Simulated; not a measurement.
## puckered SnS 3 layers, AB: gap against applied field, fitted and tested on a withheld row

System: puckered SnS 3 layers, AB, 6 Sn and 6 S in the cell. Cell as run: a = 4.168, b = 4.037, c = 32.188 Å, angles 90.0, 90.0, 90.0°, 12 atoms. From the study “3-layer puckered SnS (AB) in a perpendicular field”.

Method: plane-wave DFT, PBE-D3(BJ), built-in PAW; response to a field along the normal, atoms held. The program's warnings: xc potential rough in thin density. Semilocal functionals give gaps that are too small, and excitons are not included. Spin-orbit coupling is left out, which matters for the bands of elements this heavy.

The smaller of the gaps on the path and on the k-mesh, counted as 0 under 0.03 eV.

The table, with one value held back:

| applied field (V/Å) | gap (eV) |
| --- | --- |
| -0.2 | 0.9260 |
| -0.1 | 0.9460 |
| 0 | 0.9529 |
| 0.1 | 0.9460 |
| 0.2 | 0.9260 |
| 0.35 | ? |

Q: What gap should the row at applied field = 0.35 V/Å hold? Fit a suitable law to the other rows.

**Law.** A field shifts band edges to first order where they sit on different layers and to second order through mixing, so the gap is fitted as a parabola in the field. In symbols, E_g = c0 + c1 F + c2 F², with gap in eV.

**Fit.** Least squares on 5 rows gives c0 = 0.95278, c1 = 0 and c2 = -0.67.

| applied field (V/Å) | computed | fit | computed − fit |
| --- | --- | --- | --- |
| -0.2 | 0.9260 | 0.92598 | 0.00002 |
| -0.1 | 0.9460 | 0.94608 | -0.00008 |
| 0 | 0.9529 | 0.95278 | 0.00012 |
| 0.1 | 0.9460 | 0.94608 | -0.00008 |
| 0.2 | 0.9260 | 0.92598 | 0.00002 |

The linear term is 0 eV per V/Å and the quadratic one -0.67 eV per (V/Å)².

**Prediction.** At applied field = 0.35 V/Å the law predicts 0.87070 eV. The computed value is 0.8742 eV, 0.00350 above the prediction (0.4 % of it). The row lies beyond the fitted rows, so this is an extrapolation. The miss is 47 times the rms residual of the fit, 0.00007.

So the prediction fails: the law follows the fitted rows but not this one.

Measured cost of this study's runs, whether or not they are used above (PBE-D3(BJ), SnS, 12 atoms, k-mesh 10×12×1, cutoff 420 eV), all on 4 threads of Intel Xeon Platinum 8559C (Emerald Rapids), shared host:

| run | runs | wall time |
| --- | --- | --- |
| SCF, bands and DOS | 2 | 71 to 78 s each |
| SCF and bands | 4 | 56 to 57 s each |

[Hosts, paths, dates, database ids (printed as entryN), source tags and the programs' standing remarks are cut or masked in the printed files.]

[Maps of the electrostatic potential energy from the program leave out the sawtooth potential of an applied field or a dipole correction, so their vacuum need not be flat; planar profiles and work functions include it.]
